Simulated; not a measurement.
**Simulated STM of Mo(110)-(2x1) missing row**

Wanted: filled- and empty-state images of Mo(110)-(2x1) missing row.

Program: an electronic-structure code. Level of theory: plane-wave DFT, PBE, built-in PAW, in the first sound run; inputs show where later runs differ. Results are calculated unless marked as measured.

## 1. Starting point

The cell holds 7 atoms: 7 Mo. Its edges and angles: a = 5.456 Å, b = 2.728 Å, c = 23.682 Å, α = 90.0°, β = 90.0°, γ = 70.5°. Vacuum lies along c.

## 2. Relaxing the slab

The structure is relaxed first, because levels and dipoles at a surface follow the positions of the outer atoms.

Input file input.yaml:

```yaml
crystal:
  lattice:
    - [5.4559600438, 0.0, 0.0]
    - [0.909326674, 2.5719642299, 0.0]
    - [0.0, 0.0, 23.6821590822]
  atoms:
    - { symbol: Mo, position: [0.0, 0.0, 0.3589199773] }
    - { symbol: Mo, position: [0.5, 0.0, 0.3589199773] }
    - { symbol: Mo, position: [0.25, 0.5, 0.4529733258] }
    - { symbol: Mo, position: [0.75, 0.5, 0.4529733258] }
    - { symbol: Mo, position: [0.0, 0.0, 0.5470266742] }
    - { symbol: Mo, position: [0.5, 0.0, 0.5470266742] }
    - { symbol: Mo, position: [0.25, 0.5, 0.6410800227] }
kpoints:
  mp_grid: { grid: [6, 11, 1] }
hamiltonian:
  xc: pbe
scf:
  occupations: { method: fermi_dirac, width: 0.1 }
  convergence: { dr2_threshold: 1.0e-08 }
efield:
  axis: 3
  dipole_correction: true
  ramp_position: 0.97
  ramp_width: 0.06
relax:
  f_tol: 0.015
  max_steps: 90
  constraints: [{ sites: [0, 1, 2, 3] }]
output:
  write_potential: true
  write_density: true
  volumetric_format: npy
```

The run is started by

```sh
$ dft run input.yaml --threads 2 --pin off --max-ram 3072MiB --backend cpu --events-out ev --progress --plain --runs-dir out
```

Numbers of over 12 decimals in the logs are rounded to 6 here.

The program printed:

```text
Engine: dft, aarch64-unknown-linux-gnu
Pseudopotentials: kind: paw
Pseudopotential: Mo, paw, valence charge 14, recommended cutoff 420 eV (normal), Mo.paw
Functional definition: PBE
  parameter kappa = 0.804
  parameter beta = 0.066725
  exchange = pbe_x(kappa = kappa, mu = beta*pi^2/3)
  correlation = pbe_c(beta = beta)
Crystal: 7 atoms, lattice volume = 332.321 Å³
Basis set: ecut = 420 eV, 6555 PW (Γ), exchange–correlation on 80×40×320 points (8 copies of the dense FFT grid, shifted against one another)
Bands: 59, of which v1, the nominal top of the filled ones, is band 49 counted from 1 (48 counted from 0)
Symmetry: 2 space group operations
Space group: P2 (ITA 3), of the structure as read, at distance tolerance 6.9e-5 Å
k-points: 34 of 66
Non-local potential: Mo, projectors of the file, l = 0: 3, l = 1: 2, l = 2: 2, l = 3: 1
PAW form: soft (Blöchl's): semilocal exchange-correlation on the pseudo side does not see the compensation charge
PAW one-centre angular grid: Mo, 590 points (default); XC on 64 Gauss nodes
Initial density: superposition of atomic densities (neutral atoms: chi_scale 0, normalization atom), corrected by the library's trained network
Initial wavefunctions: pseudopotential atomic-orbital guess
Functional: x = pbe(κ = 0.804, μ = 0.219515), c = pbe(β = 0.066725)
SCF iter   1: F=—  HF=-34685.957695 eV  |F-HF|=—  |Δ(HF+E_count)|=         —  Δρ=6.40e-3  dr2=1.71e0  ethr=1.77e-3  p=0.104 e·Å  D=5.64e-2 V/Å  ΔV_dip=-1.34 eV  dr2_dipole=9.15e-1  V_vac-E_F(+/−)=3.58/4.92 eV  ⟨swp⟩=8.6  Hψ=9687  notcnv=0
efield: sawtooth ramp at fractional position 0.9700 (set: `efield.ramp_position`, or a place that a band, a saddle search or an elastic batch's reference lends), width 0.0600; the density the first Hamiltonian is built on has a dipole p = 0.104 e·Å; the dipole correction subtracts the counter field D = 5.64e-2 V/Å, which shifts the + side's vacuum level by -1.34 eV against the − side's; the planar-averaged density in the ramp window peaks in size at 2.8e-5 e/Å³
preconditioner: auto → LDOS  [metal: Δε(μ)=0.011 eV  Ē_g=3.558 eV  σ=0.100 eV  W_gap=0.03  n_scr=46 (ndim 8)  ℏωp=13.2 eV  f_vac=0.571  D(μ)=6.89/eV (n_scr^D=36)  β→1.0]
SCF iter   2: F=—  HF=-34685.931415 eV  |F-HF|=—  |Δ(HF+E_count)|=   2.63e-2  Δρ=3.21e-3  dr2=1.02e-1  ethr=1.75e-3  p=0.077 e·Å  D=4.19e-2 V/Å  ΔV_dip=-0.99 eV  dr2_dipole=5.48e-3  V_vac-E_F(+/−)=3.71/4.70 eV  ⟨swp⟩=1.1  Hψ=2315  notcnv=0
SCF iter   3: F=—  HF=-34685.925268 eV  |F-HF|=—  |Δ(HF+E_count)|=   6.15e-3  Δρ=9.79e-4  dr2=1.66e-2  ethr=1.04e-4  p=0.077 e·Å  D=4.21e-2 V/Å  ΔV_dip=-1.00 eV  dr2_dipole=4.61e-3  V_vac-E_F(+/−)=3.69/4.69 eV  ⟨swp⟩=2.1  Hψ=2562  notcnv=0
SCF iter   4: F=—  HF=-34685.924558 eV  |F-HF|=—  |Δ(HF+E_count)|=   7.10e-4  Δρ=1.72e-4  dr2=3.31e-4  ethr=1.69e-5  p=0.075 e·Å  D=4.06e-2 V/Å  ΔV_dip=-0.96 eV  dr2_dipole=1.84e-4  V_vac-E_F(+/−)=3.71/4.67 eV  ⟨swp⟩=1.8  Hψ=2301  notcnv=0
SCF iter   5: F=—  HF=-34685.924555 eV  |F-HF|=—  |Δ(HF+E_count)|=   3.14e-6  Δρ=4.92e-5  dr2=3.27e-5  ethr=3.38e-7  p=0.073 e·Å  D=3.99e-2 V/Å  ΔV_dip=-0.95 eV  dr2_dipole=1.15e-5  V_vac-E_F(+/−)=3.72/4.66 eV  ⟨swp⟩=3.1  Hψ=3383  notcnv=0
SCF iter   6: F=—  HF=-34685.924475 eV  |F-HF|=—  |Δ(HF+E_count)|=   8.04e-5  Δρ=3.06e-5  dr2=1.05e-5  ethr=3.34e-8  p=0.072 e·Å  D=3.94e-2 V/Å  ΔV_dip=-0.93 eV  dr2_dipole=4.22e-7  V_vac-E_F(+/−)=3.73/4.66 eV  ⟨swp⟩=2.6  Hψ=3630  notcnv=0
SCF iter   7: F=—  HF=-34685.924475 eV  |F-HF|=—  |Δ(HF+E_count)|=   1.04e-7  Δρ=1.21e-5  dr2=1.49e-6  ethr=1.07e-8  p=0.072 e·Å  D=3.92e-2 V/Å  ΔV_dip=-0.93 eV  dr2_dipole=2.90e-8  V_vac-E_F(+/−)=3.73/4.66 eV  ⟨swp⟩=2.5  Hψ=3374  notcnv=0
SCF iter   8: F=—  HF=-34685.924668 eV  |F-HF|=—  |Δ(HF+E_count)|=   1.93e-4  Δρ=5.02e-6  dr2=2.75e-7  ethr=1.52e-9  p=0.072 e·Å  D=3.91e-2 V/Å  ΔV_dip=-0.93 eV  dr2_dipole=2.29e-9  V_vac-E_F(+/−)=3.73/4.65 eV  ⟨swp⟩=2.8  Hψ=3409  notcnv=0
SCF iter   9: F=—  HF=-34685.924668 eV  |F-HF|=—  |Δ(HF+E_count)|=   5.28e-8  Δρ=1.78e-6  dr2=4.14e-8  ethr=2.80e-10  p=0.072 e·Å  D=3.91e-2 V/Å  ΔV_dip=-0.92 eV  dr2_dipole=7.73e-9  V_vac-E_F(+/−)=3.73/4.65 eV  ⟨swp⟩=2.6  Hψ=3336  notcnv=0
SCF iter  10: F=-34685.924668 eV  HF=-34685.924668 eV  |F-HF|=5.72e-9  |Δ(HF+E_count)|=   1.84e-8  Δρ=5.49e-7  dr2=2.61e-9  ethr=1.02e-11  p=0.072 e·Å  D=3.90e-2 V/Å  ΔV_dip=-0.92 eV  dr2_dipole=2.72e-10  V_vac-E_F(+/−)=3.73/4.65 eV  ⟨swp⟩=10.5  Hψ=14614  notcnv=0
SCF 1 converged in 10 iterations: F = -34685.924668 eV  dr2 = 2.61e-9
  greatest PAW one-centre occupation: 0.998 electrons in one spin orbital (limit 2), on the Mo atom at site 6 (counted from 0), in its partial waves of l = 0
relax step   1: F+E_penalty+E_count = -34685.92466791 eV  Δ(F+E_penalty+E_count) = +0.000e0 eV  max|allowed force component| = 2.597e0 eV/Å  Δτ_max = 0.0000 Å  (10 SCF iters, accepted)
Initial density: handed on by an earlier stage of this run
Initial wavefunctions: those handed on with the density
iter 1 solved again at ethr=9.44e-4 eV; its pass at ethr=3.10e-3 eV (dr2=9.25e-1 eV) is discarded
SCF iter   1: F=—  HF=-34686.439367 eV  |F-HF|=—  |Δ(HF+E_count)|=         —  Δρ=1.05e-2  dr2=1.07e0  ethr=9.44e-4  p=0.072 e·Å  D=3.90e-2 V/Å  ΔV_dip=-0.92 eV  dr2_dipole=1.21e-1  V_vac-E_F(+/−)=3.76/4.68 eV  ⟨swp⟩=1.7  Hψ=6852  notcnv=0
efield: sawtooth ramp at fractional position 0.9700 (set: `efield.ramp_position`, or a place that a band, a saddle search or an elastic batch's reference lends), width 0.0600; the density the first Hamiltonian is built on has a dipole p = 0.072 e·Å; the dipole correction subtracts the counter field D = 3.90e-2 V/Å, which shifts the + side's vacuum level by -0.92 eV against the − side's; the planar-averaged density in the ramp window peaks in size at 1.9e-6 e/Å³
eigensolver tolerance schedule calibrated: the retry pair's looser diagonalisation under-reported the residual by θ = 0.14 (0.27/decade); ethr = c·dr2/N_el runs at the constant in force after the calibration composes with the one it found (an armed cap, an earlier calibration), c = 1.4e-2
preconditioner: auto → LDOS  [metal: Δε(μ)=0.040 eV  Ē_g=3.666 eV  σ=0.100 eV  W_gap=0.10  n_scr=46 (ndim 8)  ℏωp=13.2 eV  f_vac=0.577  D(μ)=6.42/eV (n_scr^D=36)  β→1.0]
SCF iter   2: F=—  HF=-34686.413703 eV  |F-HF|=—  |Δ(HF+E_count)|=   2.57e-2  Δρ=5.81e-3  dr2=3.74e-1  ethr=1.51e-4  p=0.083 e·Å  D=4.51e-2 V/Å  ΔV_dip=-1.07 eV  dr2_dipole=4.24e-3  V_vac-E_F(+/−)=3.54/4.61 eV  ⟨swp⟩=3.7  Hψ=4946  notcnv=0
[...]
SCF iter   5: F=—  HF=-34686.395113 eV  |F-HF|=—  |Δ(HF+E_count)|=   3.50e-4  Δρ=1.26e-4  dr2=8.11e-5  ethr=1.14e-6  p=0.073 e·Å  D=3.96e-2 V/Å  ΔV_dip=-0.94 eV  dr2_dipole=3.23e-7  V_vac-E_F(+/−)=3.68/4.62 eV  ⟨swp⟩=3.0  Hψ=3741  notcnv=0
SCF iter   6: F=—  HF=-34686.395051 eV  |F-HF|=—  |Δ(HF+E_count)|=   6.20e-5  Δρ=5.17e-5  dr2=1.84e-5  ethr=8.27e-8  p=0.072 e·Å  D=3.93e-2 V/Å  ΔV_dip=-0.93 eV  dr2_dipole=5.61e-8  V_vac-E_F(+/−)=3.69/4.62 eV  ⟨swp⟩=2.2  Hψ=3360  notcnv=0
SCF iter   7: F=—  HF=-34686.395061 eV  |F-HF|=—  |Δ(HF+E_count)|=   1.02e-5  Δρ=1.46e-5  dr2=1.08e-6  ethr=1.88e-8  p=0.072 e·Å  D=3.91e-2 V/Å  ΔV_dip=-0.93 eV  dr2_dipole=1.64e-7  V_vac-E_F(+/−)=3.69/4.62 eV  ⟨swp⟩=2.0  Hψ=2838  notcnv=0
SCF iter   8: F=—  HF=-34686.395248 eV  |F-HF|=—  |Δ(HF+E_count)|=   1.87e-4  Δρ=5.29e-6  dr2=1.49e-7  ethr=1.10e-9  p=0.072 e·Å  D=3.90e-2 V/Å  ΔV_dip=-0.92 eV  dr2_dipole=1.67e-8  V_vac-E_F(+/−)=3.69/4.62 eV  ⟨swp⟩=3.3  Hψ=4379  notcnv=0
SCF iter   9: F=—  HF=-34686.395248 eV  |F-HF|=—  |Δ(HF+E_count)|=   1.72e-7  Δρ=1.66e-6  dr2=2.23e-8  ethr=1.52e-10  p=0.072 e·Å  D=3.90e-2 V/Å  ΔV_dip=-0.92 eV  dr2_dipole=1.11e-10  V_vac-E_F(+/−)=3.69/4.62 eV  ⟨swp⟩=2.6  Hψ=3711  notcnv=0
SCF iter  10: F=-34686.395248 eV  HF=-34686.395248 eV  |F-HF|=9.44e-9  |Δ(HF+E_count)|=   2.19e-8  Δρ=6.05e-7  dr2=1.58e-9  ethr=1.02e-11  p=0.072 e·Å  D=3.90e-2 V/Å  ΔV_dip=-0.92 eV  dr2_dipole=3.35e-13  V_vac-E_F(+/−)=3.69/4.62 eV  ⟨swp⟩=10.3  Hψ=14329  notcnv=0
SCF 3 converged in 10 iterations: F = -34686.395248 eV  dr2 = 1.58e-9
relax step   3: F+E_penalty+E_count = -34686.39524850 eV  Δ(F+E_penalty+E_count) = -2.321e-2 eV  max|allowed force component| = 1.789e-1 eV/Å  Δτ_max = 0.1261 Å  (10 SCF iters, accepted)
[...]
relax step   4: F+E_penalty+E_count = -34686.40683677 eV  Δ(F+E_penalty+E_count) = -1.159e-2 eV  max|allowed force component| = 1.928e-2 eV/Å  Δτ_max = 0.0452 Å  (10 SCF iters, accepted)
SCF iter   1: F=—  HF=-34686.406737 eV  |F-HF|=—  |Δ(HF+E_count)|=         —  Δρ=1.47e-4  dr2=8.02e-5  ethr=5.81e-6  p=0.072 e·Å  D=3.89e-2 V/Å  ΔV_dip=-0.92 eV  dr2_dipole=4.61e-6  V_vac-E_F(+/−)=3.69/4.61 eV  ⟨swp⟩=2.0  Hψ=2712  notcnv=0
efield: sawtooth ramp at fractional position 0.9700 (set: `efield.ramp_position`, or a place that a band, a saddle search or an elastic batch's reference lends), width 0.0600; the density the first Hamiltonian is built on has a dipole p = 0.072 e·Å; the dipole correction subtracts the counter field D = 3.89e-2 V/Å, which shifts the + side's vacuum level by -0.92 eV against the − side's; the planar-averaged density in the ramp window peaks in size at 2.2e-6 e/Å³
preconditioner: auto → LDOS  [metal: Δε(μ)=0.018 eV  Ē_g=3.704 eV  σ=0.100 eV  W_gap=0.05  n_scr=46 (ndim 8)  ℏωp=13.2 eV  f_vac=0.581  D(μ)=6.33/eV (n_scr^D=34)  β→1.0]
SCF iter   2: F=—  HF=-34686.406701 eV  |F-HF|=—  |Δ(HF+E_count)|=   3.68e-5  Δρ=5.90e-5  dr2=2.25e-5  ethr=8.18e-8  p=0.071 e·Å  D=3.89e-2 V/Å  ΔV_dip=-0.92 eV  dr2_dipole=4.19e-8  V_vac-E_F(+/−)=3.69/4.61 eV  ⟨swp⟩=3.2  Hψ=4108  notcnv=0
SCF iter   3: F=—  HF=-34686.406692 eV  |F-HF|=—  |Δ(HF+E_count)|=   8.90e-6  Δρ=2.36e-5  dr2=5.40e-6  ethr=2.30e-8  p=0.072 e·Å  D=3.89e-2 V/Å  ΔV_dip=-0.92 eV  dr2_dipole=1.29e-8  V_vac-E_F(+/−)=3.68/4.61 eV  ⟨swp⟩=2.6  Hψ=3566  notcnv=0
SCF iter   4: F=—  HF=-34686.406884 eV  |F-HF|=—  |Δ(HF+E_count)|=   1.92e-4  Δρ=6.44e-6  dr2=2.37e-7  ethr=5.51e-9  p=0.071 e·Å  D=3.89e-2 V/Å  ΔV_dip=-0.92 eV  dr2_dipole=1.30e-8  V_vac-E_F(+/−)=3.69/4.61 eV  ⟨swp⟩=2.7  Hψ=3392  notcnv=0
SCF iter   5: F=—  HF=-34686.406884 eV  |F-HF|=—  |Δ(HF+E_count)|=   3.27e-9  Δρ=1.52e-6  dr2=1.17e-8  ethr=2.42e-10  p=0.071 e·Å  D=3.89e-2 V/Å  ΔV_dip=-0.92 eV  dr2_dipole=7.88e-11  V_vac-E_F(+/−)=3.69/4.61 eV  ⟨swp⟩=2.5  Hψ=3713  notcnv=0
SCF iter   6: F=-34686.406884 eV  HF=-34686.406884 eV  |F-HF|=4.44e-9  |Δ(HF+E_count)|=   2.13e-8  Δρ=5.35e-7  dr2=1.77e-9  ethr=1.02e-11  p=0.071 e·Å  D=3.89e-2 V/Å  ΔV_dip=-0.92 eV  dr2_dipole=8.67e-11  V_vac-E_F(+/−)=3.69/4.61 eV  ⟨swp⟩=10.2  Hψ=14426  notcnv=0
SCF 5 converged in 6 iterations: F = -34686.406884 eV  dr2 = 1.77e-9
relax step   5: F+E_penalty+E_count = -34686.40688401 eV  Δ(F+E_penalty+E_count) = -4.724e-5 eV  max|allowed force component| = 6.032e-3 eV/Å  Δτ_max = 0.0024 Å  (6 SCF iters, accepted)
NSCF: frozen V_eff on 34 k-points
the band table was solved once a step of the walk had ended and its energy, with any forces and stress, was formed, with the checks that follow a solve (8818 applications of the Hamiltonian). They found nothing against the state; the energy, forces and stress were not computed again (output.eigenvalues in the input reference)
WARN: The input density's exchange-correlation potential varies sharply where the density is thin. Do not read a vacuum level from v_tot or v_xc, or from such a field of the output density. On a cell that repeats whose density bears no net charge and no dipole along the vacuum's axis use v_es (v_loc + v_h of the components); under efield.dipole_correction with no amplitude use v_es + v_field, which holds any external [...]
SCF converged after 6 iterations
Free energy (F): -34686.406884 eV
Harris-Foulkes:  -34686.406884 eV  (|F-HF|=4.44e-9)
Internal energy: -34686.193852 eV  (E = F + TS)
E sigma→0 (E₀):  -34686.300368 eV
Entropy (-TS):   -0.213032 eV (-30.433 meV/atom)
Fermi energy:    4.224267 eV
Dipole field:    D = 0.038934 V/Å  (p = 0.071502 e·Å, saw-weighted, corrected)
Work function:   Φ+ = 3.6851 eV   Φ− = 4.6071 eV
Levels:          The Fermi level and band energies are counted from a zero that moves with the ramp; work functions are not
--- Per-component energies (eV) ---
  E_band       = -2012.788641
  E_kinetic    = 3078.022242
  E_local      = -115311.301180  (includes V_loc(G=0)·N_el)
  E_nonlocal   = 1005.882920
  E_hartree    = 55907.650419
  E_xc         = -1276.899894
  E_vxc        = -1592.766930  (∫ρ·V_xc dr)
  E_paw        = -22410.342592  (= ΣΔE_a)
  E_vpaw       = -1009.854767  (= ΣTr[D̂ρ^β])
  E_aug_tail   = 0.000298  (compensation charges beyond the density's cutoff)
  E_efield     = 0.001392  (sawtooth field / dipole correction)
  E_vefield    = 1.931657  (∫n·V_field dr)
  E_ewald      = 44320.792543
  E_smearing   = -0.213032  (= −TS)
  E_closure    = -0.000000  (closes the sum)
  Σ components = -34686.406884   (vs F -34686.406884, Δ=0.00e0)
--- Forces (eV/Å), atoms counted from 1 ---
  atom   1  Mo    -0.01424936     0.20874125     0.57685783
  atom   2  Mo     0.01424936    -0.20874125     0.57685783
  atom   3  Mo     0.00000000     0.00000000    -0.37697310
  atom   4  Mo    -0.00000000    -0.00000000    -0.77903497
  atom   5  Mo    -0.00296240    -0.00603227    -0.00120992
  atom   6  Mo     0.00296240     0.00603227    -0.00120992
  atom   7  Mo     0.00000000     0.00000000     0.00469712
  max |Σ_I F_I| component: 1.51e-5 eV/Å
--- Band table (eV; the first three rows and the last of 34) ---
  k-point 0: bands = [... 45 lower, 3.4536, 3.4858, 4.0819, 4.7003, 5.0537, 5.2474, 5.5078, 5.6689, ... 6 higher]
  k-point 1: bands = [... 45 lower, 3.1738, 3.2976, 4.0214, 4.2858, 4.5146, 4.8785, 5.1678, 5.3125, ... 6 higher]
  k-point 2: bands = [... 45 lower, 2.9480, 3.3253, 3.4285, 3.6696, 3.9974, 4.2772, 4.6174, 4.8766, ... 6 higher]
  k-point 33: bands = [... 45 lower, 3.5310, 3.5668, 3.6923, 3.7928, 4.4902, 4.5547, 5.0520, 5.2261, ... 6 higher]
--- Relaxed structure (5 steps of the walk, 5 accepted, 0 SCFs on fresh bases) ---
  F+E_penalty+E_count = -34686.40688401 eV   max|allowed force component| = 6.032e-3 eV/Å
  atoms:
    - { symbol: Mo, position: [0.0, 0.0, 0.3589199773] }
    - { symbol: Mo, position: [0.500000, 0.0, 0.3589199773] }
    - { symbol: Mo, position: [0.250000, 0.500000, 0.452973] }
    - { symbol: Mo, position: [0.75, 0.500000, 0.452973] }
    - { symbol: Mo, position: [-0.00263237, -0.011251, 0.548681] }
    - { symbol: Mo, position: [0.502632, 0.011251, 0.548681] }
    - { symbol: Mo, position: [0.250000, 0.500000, 0.629425] }
```

The job ended after 6.9 min (2 threads of Arm Neoverse N1, shared host; peak memory 0.81 GiB).

Relaxation path:

| step | energy less that of the first step (eV) | largest force component (eV/Å) |
| --- | --- | --- |
| 1 | 0.0000 | 2.5968 |
| 2 | -0.4474 | 0.5162 |
| 3 | -0.4706 | 0.1789 |
| 4 | -0.4822 | 0.0193 |
| 5 | -0.4822 | 0.0060 |

The run keeps the 2 symmetry operations that it works with, so distortions that break them were not tested.

The atoms that moved most (Å):

| atom | dx | dy | dz | length |
| --- | --- | --- | --- | --- |
| Mo7 | 0.000 | 0.000 | -0.276 | 0.276 |
| Mo5 | -0.025 | -0.029 | 0.039 | 0.055 |
| Mo6 | 0.025 | 0.029 | 0.039 | 0.055 |

Numbers from this step:

* energy at zero smearing: -34686.3004 eV
* work function, upper face: 3.685 eV
* work function, lower face: 4.607 eV
* dipole along the normal: 0.07150 e·Å
* step between the vacuum levels: -0.9220 eV

The relaxation took 5 steps and lowered the energy by 0.48 eV; the largest force on the free atoms ends at 0.0060 eV/Å.

The work function of the upper face is 3.69 eV.

(Continued in part 2 of 3.)

[Logs are printed without paths, hosts, clocks, repeated set-up lines and the standing remarks that a program may print on its own settings, such as how far it seeks lower states.]

[Hosts, paths, dates, database ids (printed as entryN), source tags and the programs' standing remarks are cut or masked in the printed files.]
